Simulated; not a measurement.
**Al(111) / 5.0 Å vacuum / Al(111): how fine must the k-mesh be?**

Aim: the cost and the error of coarse meshes across the current in Al(111) / 5.0 Å vacuum / Al(111).

Main program and level: unnamed code; plane-wave DFT, PBE, PAW files; density and current solved under bias between two reservoirs (Landauer), atoms on ideal sites.

**1. Starting point**

The cell holds 22 atoms: 22 Al. Cell: a = 2.862 Å, b = 2.862 Å, c = 65.742 Å, α = 90.0°, β = 90.0°, γ = 120.0°. It derives from Al. Regions: left lead, 11 atoms (11 Al); right lead, 11 atoms (11 Al). Vacuum lies along c.

**2. Transmission mesh of span 12 Å**

This rung takes 5×5 points for the density and 6×6 for the transmission; the ladder names a rung by the width, 12 Å, that the transmission's count times the spacing of lattice rows has to reach. The coarsest rung comes first, to see how wrong a quick look can be.

input.yaml reads:

```yaml
crystal:
  lattice:
    - [2.862347037, 0.0, 0.0]
    - [-1.4311735185, 2.4788652485, 0.0]
    - [0.0, 0.0, 65.7419313834]
  atoms:
    - { symbol: Al, position: [0.0, 0.0, 0.1064769448] }
    - { symbol: Al, position: [0.3333333333, 0.6666666667, 0.1420265023] }
    - { symbol: Al, position: [0.6666666667, 0.3333333333, 0.1775760598] }
    - { symbol: Al, position: [0.0, 0.0, 0.2131256173] }
    - { symbol: Al, position: [0.3333333333, 0.6666666667, 0.2486751748] }
    - { symbol: Al, position: [0.6666666667, 0.3333333333, 0.2842247323] }
    - { symbol: Al, position: [0.0, 0.0, 0.3197742898] }
    - { symbol: Al, position: [0.3333333333, 0.6666666667, 0.3553238472] }
    - { symbol: Al, position: [0.6666666667, 0.3333333333, 0.3908734047] }
    - { symbol: Al, position: [0.0, 0.0, 0.4264229622] }
    - { symbol: Al, position: [0.3333333333, 0.6666666667, 0.4619725197] }
    - { symbol: Al, position: [0.0, 0.0, 0.5380274803] }
    - { symbol: Al, position: [0.3333333333, 0.6666666667, 0.5735770378] }
    - { symbol: Al, position: [0.6666666667, 0.3333333333, 0.6091265953] }
    - { symbol: Al, position: [0.0, 0.0, 0.6446761528] }
    - { symbol: Al, position: [0.3333333333, 0.6666666667, 0.6802257102] }
    - { symbol: Al, position: [0.6666666667, 0.3333333333, 0.7157752677] }
    - { symbol: Al, position: [0.0, 0.0, 0.7513248252] }
    - { symbol: Al, position: [0.3333333333, 0.6666666667, 0.7868743827] }
    - { symbol: Al, position: [0.6666666667, 0.3333333333, 0.8224239402] }
    - { symbol: Al, position: [0.0, 0.0, 0.8579734977] }
    - { symbol: Al, position: [0.3333333333, 0.6666666667, 0.8935230552] }
kpoints:
  mp_grid: { grid: [5, 5, 1] }
hamiltonian:
  xc: pbe
scf:
  occupations: { method: fermi_dirac, width: 0.1 }
  max_iter: 80
output:
  current_voltage:
    leads: [[4, 5], [15, 16]]
    bias: [0.5]
    kmesh: [6, 6]
    de: 0.036
    electrode_ends: [10, 11]
  write_potential: true
  write_density: true
  volumetric_format: npy
```

The run is started by

```bash
dft run input.yaml --threads 8 --pin off --max-ram 14336MiB --backend cpu --events-out ev --progress --plain --runs-dir out
```

Numbers of over 12 decimals in the logs are rounded to 6 here.

Output:

```text
Engine: dft, aarch64-unknown-linux-gnu
Pseudopotentials: kind: paw
Pseudopotential: Al, paw, valence charge 3, recommended cutoff 420 eV (normal), Al.paw
Functional definition: PBE
  parameter kappa = 0.804
  parameter beta = 0.066725
  exchange = pbe_x(kappa = kappa, mu = beta*pi^2/3)
  correlation = pbe_c(beta = beta)
Crystal: 22 atoms, lattice volume = 466.463 Å³
Basis set: ecut = 420 eV, 9159 PW (Γ)
Bands: 55, of which v1, the nominal top of the filled ones, is band 33 counted from 1 (32 counted from 0)
Symmetry: 12 space group operations
Space group: P-3m1 (ITA 164), of the structure as read, at distance tolerance 7.8e-5 Å
k-points: 5 of 25
Non-local potential: Al, projectors of the file, l = 0: 2, l = 1: 2, l = 2: 1
PAW form: soft (Blöchl's): semilocal exchange-correlation on the pseudo side does not see the compensation charge
PAW one-centre angular grid: Al, 110 points (default); XC on 64 Gauss nodes
Initial density: superposition of atomic densities (neutral atoms: chi_scale 0, normalization atom), corrected by the library's trained network
Initial wavefunctions: pseudopotential atomic-orbital guess
Functional: x = pbe(κ = 0.804, μ = 0.219515), c = pbe(β = 0.066725)
SCF iter   1: F=—  HF=-11823.584100 eV  |F-HF|=—  |Δ(HF+E_count)|=         —  Δρ=2.20e-3  dr2=9.06e-1  ethr=1.77e-3  ⟨swp⟩=13.2  Hψ=1926  notcnv=0  defer=6
preconditioner: auto → LDOS  [metal: Δε(μ)=0.106 eV  Ē_g=7.032 eV  σ=0.100 eV  W_gap=0.26  n_scr=40 (ndim 8)  ℏωp=14.0 eV  f_vac=0.148  D(μ)=10.20/eV (n_scr^D=40)  β→1.0]
SCF iter   2: F=—  HF=-11823.570738 eV  |F-HF|=—  |Δ(HF+E_count)|=   1.34e-2  Δρ=9.38e-4  dr2=7.41e-2  ethr=1.37e-3  ⟨swp⟩=1.2  Hψ=329  notcnv=0  defer=16
SCF iter   3: F=—  HF=-11823.568539 eV  |F-HF|=—  |Δ(HF+E_count)|=   2.20e-3  Δρ=2.13e-4  dr2=3.05e-3  ethr=1.12e-4  ⟨swp⟩=1.8  Hψ=319  notcnv=0  defer=21
SCF iter   4: F=—  HF=-11823.568689 eV  |F-HF|=—  |Δ(HF+E_count)|=   1.51e-4  Δρ=5.30e-5  dr2=4.42e-5  ethr=4.62e-6  ⟨swp⟩=1.8  Hψ=376  notcnv=0  defer=21
SCF iter   5: F=—  HF=-11823.568719 eV  |F-HF|=—  |Δ(HF+E_count)|=   2.94e-5  Δρ=1.22e-5  dr2=1.80e-6  ethr=6.70e-8  ⟨swp⟩=2.6  Hψ=461  notcnv=0  defer=18
SCF iter   6: F=—  HF=-11823.568719 eV  |F-HF|=—  |Δ(HF+E_count)|=   2.76e-7  Δρ=2.90e-6  dr2=3.92e-7  ethr=1.52e-10  ⟨swp⟩=88.8  Hψ=2623  notcnv=0
SCF iter   7: F=-11823.568719 eV  HF=-11823.568719 eV  |F-HF|=3.77e-9  |Δ(HF+E_count)|=   2.05e-8  Δρ=8.03e-7  dr2=7.99e-9  ethr=1.52e-10  ⟨swp⟩=2.6  Hψ=471  notcnv=0
SCF 1 converged in 7 iterations: F = -11823.568719 eV  dr2 = 7.99e-9
  greatest PAW one-centre occupation: 0.472 electrons in one spin orbital (limit 2), on the Al atom at site 21 (counted from 0), in its partial waves of l = 0
bias +0 V, iteration  1: dr2 2.39e-1 eV, mean Fermi level 5.4465 eV
bias +0 V, iteration  2: dr2 3.83e-2 eV, mean Fermi level 5.4489 eV
bias +0 V, iteration  3: dr2 2.80e-4 eV, mean Fermi level 5.4456 eV
bias +0 V, iteration  4: dr2 1.05e-5 eV, mean Fermi level 5.4458 eV
bias +0 V, iteration  5: dr2 7.21e-7 eV, mean Fermi level 5.4455 eV
bias +0 V, iteration  6: dr2 2.42e-8 eV, mean Fermi level 5.4456 eV
bias +0.5 V, iteration  1: dr2 1.64e2 eV, mean Fermi level 5.4199 eV
bias +0.5 V, iteration  2: dr2 6.98e0 eV, mean Fermi level 5.4395 eV
bias +0.5 V, iteration  3: dr2 1.10e-1 eV, mean Fermi level 5.4507 eV
bias +0.5 V, iteration  4: dr2 1.35e-3 eV, mean Fermi level 5.4467 eV
bias +0.5 V, iteration  5: dr2 1.29e-4 eV, mean Fermi level 5.4474 eV
bias +0.5 V, iteration  6: dr2 1.67e-5 eV, mean Fermi level 5.4472 eV
bias +0.5 V, iteration  7: dr2 1.07e-5 eV, mean Fermi level 5.4472 eV
bias +0.5 V, iteration  8: dr2 2.22e-6 eV, mean Fermi level 5.4472 eV
bias +0.5 V, iteration  9: dr2 1.44e-7 eV, mean Fermi level 5.4472 eV
bias +0.5 V, iteration 10: dr2 6.32e-9 eV, mean Fermi level 5.4472 eV
transmission: 22 of 203 steps passed
transmission: 51 of 203 steps passed
[...]
transmission: 203 of 203 steps passed
WARN: The output density's exchange-correlation potential varies sharply where the density is thin. Do not read a vacuum level from v_tot or v_xc, or from such a field of the output density. On a cell that repeats whose density bears no net charge and no dipole along the vacuum's axis use v_es (v_loc + v_h of the components); under efield.dipole_correction with no amplitude use v_es + v_field, which holds any externa [...]
SCF converged after 7 iterations
Free energy (F): -11823.568719 eV
Harris-Foulkes:  -11823.568719 eV  (|F-HF|=3.77e-9)
Internal energy: -11823.227518 eV  (E = F + TS)
E sigma→0 (E₀):  -11823.398118 eV
Entropy (-TS):   -0.341201 eV (-15.509 meV/atom)
Fermi energy:    5.461707 eV
--- Per-component energies (eV) ---
  E_band       = 64.494404
  E_kinetic    = 491.851237
  E_local      = -15607.069763  (includes V_loc(G=0)·N_el)
  E_nonlocal   = 227.924722
  E_hartree    = 7831.091185
  E_xc         = -869.170994
  E_vxc        = -630.357084  (∫ρ·V_xc dr)
  E_paw        = -10280.780570  (= ΣΔE_a)
  E_vpaw       = -80.036643  (= ΣTr[D̂ρ^β])
  E_aug_tail   = -0.000048  (compensation charges beyond the density's cutoff)
  E_ewald      = 6382.926714
  E_smearing   = -0.341201  (= −TS)
  E_closure    = 0.000000  (closes the sum)
  Σ components = -11823.568719   (vs F -11823.568719, Δ=0.00e0)
--- Band table (eV; the first three rows and the last of 5) ---
  k-point 0: bands = [... 29 lower, 5.0217, 6.0886, 6.3542, 7.3331, 7.6815, 8.4823, 8.8767, 9.2600, ... 18 higher]
  k-point 1: bands = [... 29 lower, 5.8731, 6.9089, 7.1509, 8.0537, 8.3261, 8.9120, 9.0810, 9.2339, ... 18 higher]
  k-point 2: bands = [... 29 lower, 3.8185, 4.2977, 4.3294, 4.5607, 4.5676, 4.9062, 4.9658, 5.1340, ... 18 higher]
  k-point 4: bands = [... 29 lower, 3.8277, 4.2492, 4.2529, 4.7670, 4.7733, 4.8213, 4.8364, 5.3467, ... 18 higher]
--- Current–voltage curve ---
  leads      : [4, 5] from 7.00 to 30.37 and [15, 16] from 35.37 to 58.74 Å, reservoirs outside 21.87 and 43.87
  electrodes : end at 30.37 and 35.37 Å
  density    : 94 bands, filled at a thermal energy of 1.000e-1 eV; current at 300 K
  bias (V)   current (A)   every other point   every other energy   edges, levels   drop (V)   electrons moved   misfit (meV)   iterations
        +0      0.0000e0            0.0000e0             0.0000e0        0.0000e0     +0.000            0.00e0           34.9   6
      +0.5     2.8246e-6           2.7975e-6            2.8247e-6        0.0000e0     +0.490           8.57e-3           34.9   10
  At 0 V the conductance is 5.0921e-6 S, 7.1766e13 S/m².
```

The job ended after 27 s (8 threads of Arm Neoverse V1, shared host; peak memory 1.5 GiB; 3 min of CPU time).

The run finished; it serves as a test, and its numbers are not taken as the result.

**3. Transmission mesh of span 25 Å**

This rung takes 8×8 points for the density and 12×12 for the transmission; the ladder names a rung by the width, 25 Å, that the transmission's count times the spacing of lattice rows has to reach.

input.yaml: that of step 2 with these lines changed.

```diff
@@ -29,3 +29,3 @@
 kpoints:
-  mp_grid: { grid: [5, 5, 1] }
+  mp_grid: { grid: [8, 8, 1] }
 hamiltonian:
@@ -39,3 +39,3 @@
     bias: [0.5]
-    kmesh: [6, 6]
+    kmesh: [12, 12]
     de: 0.036
```

Output:

```text
[...]
Crystal: 22 atoms, lattice volume = 466.463 Å³
Basis set: ecut = 420 eV, 9159 PW (Γ)
Bands: 55, of which v1, the nominal top of the filled ones, is band 33 counted from 1 (32 counted from 0)
Symmetry: 12 space group operations
[...]
k-points: 10 of 64
[...]
SCF iter   1: F=—  HF=-11823.682573 eV  |F-HF|=—  |Δ(HF+E_count)|=         —  Δρ=1.64e-3  dr2=2.47e-1  ethr=1.77e-3  ⟨swp⟩=12.4  Hψ=3808  notcnv=0  defer=17
[...]
SCF iter   7: F=-11823.673318 eV  HF=-11823.673318 eV  |F-HF|=6.77e-9  |Δ(HF+E_count)|=   2.24e-8  Δρ=7.65e-7  dr2=1.28e-8  ethr=1.52e-10  ⟨swp⟩=34.7  Hψ=3451  notcnv=0
SCF 1 converged in 7 iterations: F = -11823.673318 eV  dr2 = 1.28e-8
[...]
bias +0 V, iteration  1: dr2 4.38e-1 eV, mean Fermi level 5.2733 eV
bias +0 V, iteration  2: dr2 2.64e-3 eV, mean Fermi level 5.2712 eV
bias +0 V, iteration  3: dr2 6.35e-5 eV, mean Fermi level 5.2706 eV
bias +0 V, iteration  4: dr2 3.73e-6 eV, mean Fermi level 5.2707 eV
bias +0 V, iteration  5: dr2 3.55e-7 eV, mean Fermi level 5.2706 eV
bias +0 V, iteration  6: dr2 1.05e-8 eV, mean Fermi level 5.2706 eV
bias +0.5 V, iteration  1: dr2 1.08e2 eV, mean Fermi level 5.2854 eV
bias +0.5 V, iteration  2: dr2 4.43e0 eV, mean Fermi level 5.2756 eV
bias +0.5 V, iteration  3: dr2 6.63e-2 eV, mean Fermi level 5.2688 eV
bias +0.5 V, iteration  4: dr2 2.90e-4 eV, mean Fermi level 5.2713 eV
bias +0.5 V, iteration  5: dr2 3.64e-5 eV, mean Fermi level 5.2710 eV
bias +0.5 V, iteration  6: dr2 1.19e-5 eV, mean Fermi level 5.2711 eV
bias +0.5 V, iteration  7: dr2 9.42e-7 eV, mean Fermi level 5.2712 eV
bias +0.5 V, iteration  8: dr2 1.02e-7 eV, mean Fermi level 5.2712 eV
bias +0.5 V, iteration  9: dr2 1.35e-8 eV, mean Fermi level 5.2712 eV
transmission: 58 of 551 steps passed
transmission: 116 of 551 steps passed
[...]
transmission: 551 of 551 steps passed
[...]
SCF converged after 7 iterations
Free energy (F): -11823.673318 eV
[...]
Internal energy: -11823.368788 eV  (E = F + TS)
E sigma→0 (E₀):  -11823.521053 eV
Entropy (-TS):   -0.304529 eV (-13.842 meV/atom)
Fermi energy:    5.256308 eV
[...]
--- Band table (eV; the first three rows and the last of 10) ---
  k-point 0: bands = [... 29 lower, 5.0401, 6.0900, 6.3670, 7.3221, 7.6800, 8.4406, 8.8423, 9.1818, ... 18 higher]
  k-point 1: bands = [... 29 lower, 5.3814, 6.4278, 6.6997, 7.6516, 8.0026, 8.7703, 9.1630, 9.5227, ... 18 higher]
  k-point 2: bands = [... 29 lower, 6.2634, 6.9914, 7.0956, 7.4386, 7.5152, 7.7852, 7.7871, 7.8869, ... 18 higher]
  k-point 9: bands = [... 29 lower, 4.0549, 4.1676, 4.1746, 4.2210, 4.2234, 4.4407, 4.4410, 4.6352, ... 18 higher]
--- Current–voltage curve ---
[...]
electrodes : end at 30.37 and 35.37 Å
  density    : 92 bands, filled at a thermal energy of 1.000e-1 eV; current at 300 K
[...]
+0.5     2.8841e-6           3.0026e-6            2.8841e-6      4.0199e-11     +0.476           8.53e-3           12.5   9
  At 0 V the conductance is 6.1257e-6 S, 8.6334e13 S/m².
```

Wall time 47 s (8 threads); peak memory 2.4 GiB.

The run finished; it serves as a test, and its numbers are not taken as the result.

**4. Transmission mesh of span 50 Å**

This rung takes 8×8 points for the density and 22×22 for the transmission; the ladder names a rung by the width, 50 Å, that the transmission's count times the spacing of lattice rows has to reach.

input.yaml: that of step 3 with these lines changed.

```diff
@@ -39,3 +39,3 @@
     bias: [0.5]
-    kmesh: [12, 12]
+    kmesh: [22, 22]
     de: 0.036
```

Output:

```text
[...]
Crystal: 22 atoms, lattice volume = 466.463 Å³
Basis set: ecut = 420 eV, 9159 PW (Γ)
Bands: 55, of which v1, the nominal top of the filled ones, is band 33 counted from 1 (32 counted from 0)
Symmetry: 12 space group operations
[...]
k-points: 10 of 64
[...]
SCF iter   1: F=—  HF=-11823.682573 eV  |F-HF|=—  |Δ(HF+E_count)|=         —  Δρ=1.64e-3  dr2=2.47e-1  ethr=1.77e-3  ⟨swp⟩=12.4  Hψ=3808  notcnv=0  defer=17
[...]
SCF iter   7: F=-11823.673318 eV  HF=-11823.673318 eV  |F-HF|=6.77e-9  |Δ(HF+E_count)|=   2.24e-8  Δρ=7.65e-7  dr2=1.28e-8  ethr=1.52e-10  ⟨swp⟩=34.7  Hψ=3451  notcnv=0
SCF 1 converged in 7 iterations: F = -11823.673318 eV  dr2 = 1.28e-8
[...]
bias +0 V, iteration  1: dr2 4.38e-1 eV, mean Fermi level 5.2733 eV
bias +0 V, iteration  2: dr2 2.64e-3 eV, mean Fermi level 5.2712 eV
bias +0 V, iteration  3: dr2 6.35e-5 eV, mean Fermi level 5.2706 eV
bias +0 V, iteration  4: dr2 3.73e-6 eV, mean Fermi level 5.2707 eV
bias +0 V, iteration  5: dr2 3.55e-7 eV, mean Fermi level 5.2706 eV
bias +0 V, iteration  6: dr2 1.05e-8 eV, mean Fermi level 5.2706 eV
bias +0.5 V, iteration  1: dr2 1.08e2 eV, mean Fermi level 5.2854 eV
bias +0.5 V, iteration  2: dr2 4.43e0 eV, mean Fermi level 5.2756 eV
bias +0.5 V, iteration  3: dr2 6.63e-2 eV, mean Fermi level 5.2688 eV
bias +0.5 V, iteration  4: dr2 2.90e-4 eV, mean Fermi level 5.2713 eV
bias +0.5 V, iteration  5: dr2 3.64e-5 eV, mean Fermi level 5.2710 eV
bias +0.5 V, iteration  6: dr2 1.19e-5 eV, mean Fermi level 5.2711 eV
bias +0.5 V, iteration  7: dr2 9.42e-7 eV, mean Fermi level 5.2712 eV
bias +0.5 V, iteration  8: dr2 1.02e-7 eV, mean Fermi level 5.2712 eV
bias +0.5 V, iteration  9: dr2 1.35e-8 eV, mean Fermi level 5.2712 eV
transmission: 151 of 1508 steps passed
transmission: 312 of 1508 steps passed
[...]
transmission: 1508 of 1508 steps passed
[...]
SCF converged after 7 iterations
Free energy (F): -11823.673318 eV
[...]
Internal energy: -11823.368788 eV  (E = F + TS)
E sigma→0 (E₀):  -11823.521053 eV
Entropy (-TS):   -0.304529 eV (-13.842 meV/atom)
Fermi energy:    5.256308 eV
[...]
--- Band table (eV; the first three rows and the last of 10) ---
  k-point 0: bands = [... 29 lower, 5.0401, 6.0900, 6.3670, 7.3221, 7.6800, 8.4406, 8.8423, 9.1818, ... 18 higher]
  k-point 1: bands = [... 29 lower, 5.3814, 6.4278, 6.6997, 7.6516, 8.0026, 8.7703, 9.1630, 9.5227, ... 18 higher]
  k-point 2: bands = [... 29 lower, 6.2634, 6.9914, 7.0956, 7.4386, 7.5152, 7.7852, 7.7871, 7.8869, ... 18 higher]
  k-point 9: bands = [... 29 lower, 4.0549, 4.1676, 4.1746, 4.2210, 4.2234, 4.4407, 4.4410, 4.6352, ... 18 higher]
--- Current–voltage curve ---
[...]
electrodes : end at 30.37 and 35.37 Å
  density    : 92 bands, filled at a thermal energy of 1.000e-1 eV; current at 300 K
[...]
At 0 V the conductance is 5.8014e-6 S, 8.1763e13 S/m².
```

Wall time 66 s (8 threads); peak memory 2.4 GiB; 7.1 min of CPU time.

This step gave:

```yaml
free_energy: -11823.6733 eV
energy_at_zero_smearing: -11823.5211 eV
fermi_energy: 5.256 eV
conductance_at_0_v: 8.18e13 S/m²
conductance_at_0_v_per_cell: 0.07487 G₀
current_at_0p5_v: 2.89e-6 A
voltage_drop_at_0p5_v: 0.4758 V
cell_area: 7.095 Å²
i_v_at_the_lowest_positive_bias_per_cell: 0.07452 G₀
```

Cell area 7.095 Å². Table of current through one cell, I by bias:

| bias (V) | current through one cell, I (μA) |
| --- | --- |
| 0.000 | 0 |
| 0.500 | 2.89 |

Curves for up to five of the biases; the window between the two Fermi levels is ±V/2. Table of transmission per spin, zone mean by energy, zero at the mean Fermi level; read off at these points:

```
energy (eV)     0 V   0.5 V
     -0.540       -  0.0550
     -0.504       -  0.0557
     -0.468       -  0.0579
     -0.432       -  0.0599
     -0.396       -  0.0594
     -0.360       -  0.0592
     -0.324       -  0.0643
     -0.288  0.0627  0.0624
     -0.252  0.0626  0.0774
     -0.216  0.0632  0.0651
     -0.180  0.0641  0.0675
     -0.144  0.0649  0.0702
     -0.108  0.0733  0.0728
     -0.072  0.0685  0.0782
     -0.036  0.0754  0.0691
      0.000  0.0747  0.0700
      0.036  0.0718  0.0711
      0.072  0.0733  0.0742
      0.108  0.0751  0.0736
      0.144  0.0781  0.0781
      0.180  0.0831  0.0787
      0.216  0.0803  0.0937
      0.252  0.0823  0.0812
      0.288  0.0885  0.0828
      0.324       -  0.0852
      0.360       -  0.0873
      0.396       -   0.112
      0.432       -  0.0907
      0.468       -  0.0926
      0.504       -  0.0947
      0.540       -  0.0983
```

Open channels of the leads at 0 V, zone mean against energy, zero at the Fermi level:

| energy (eV) | channels left | channels right |
| --- | --- | --- |
| -0.288 | 1.29 | 1.29 |
| -0.252 | 1.30 | 1.30 |
| -0.216 | 1.25 | 1.25 |
| -0.180 | 1.28 | 1.28 |
| -0.144 | 1.30 | 1.30 |
| -0.108 | 1.33 | 1.33 |
| -0.072 | 1.33 | 1.33 |
| -0.036 | 1.33 | 1.33 |
| 0.000 | 1.33 | 1.33 |
| 0.036 | 1.30 | 1.30 |
| 0.072 | 1.33 | 1.33 |
| 0.108 | 1.33 | 1.33 |
| 0.144 | 1.35 | 1.35 |
| 0.180 | 1.37 | 1.37 |
| 0.216 | 1.39 | 1.39 |
| 0.252 | 1.42 | 1.42 |
| 0.288 | 1.37 | 1.37 |

Table of Hartree potential energy less that at 0 V, planar mean, 0.5 V by z:

z (Å), Hartree potential energy less that at 0 V, planar mean, 0.5 V (eV) and a bar from the least value:
```
        0     -0.007 ###############
        2      0.091 #####################
        4      0.188 ##########################
        6      0.248 ##############################
        8      0.249 ##############################
       10      0.249 ##############################
       12      0.248 ##############################
       14      0.246 ##############################
       16      0.244 ##############################
       18      0.242 ##############################
       20      0.241 ##############################
       22      0.240 #############################
       24      0.241 ##############################
       26      0.240 #############################
       28      0.239 #############################
       30      0.239 #############################
       32      0.173 #########################
       34     -0.204 ###
       36     -0.238 #
       38     -0.236 #
       40     -0.236 #
       42     -0.237 #
       44     -0.236 #
       46     -0.234 #
       48     -0.239 #
       50     -0.244 
       52     -0.250 
       54     -0.249 
       56     -0.247 
       58     -0.248 
       60     -0.249 
       62     -0.188 ####
       64     -0.093 #########
```

The biased cycles converged, and the potential of a lead differs from one period to the next by at most 13 meV, within some hundredths of an eV as wanted.

(Continued in part 2 of 2.)

[Logs are printed without paths, hosts, clocks, repeated set-up lines and the standing remarks that a program may print on its own settings, such as how far it seeks lower states.]

[Hosts, paths, dates, database ids (printed as entryN), source tags and the programs' standing remarks are cut or masked in the printed files.]
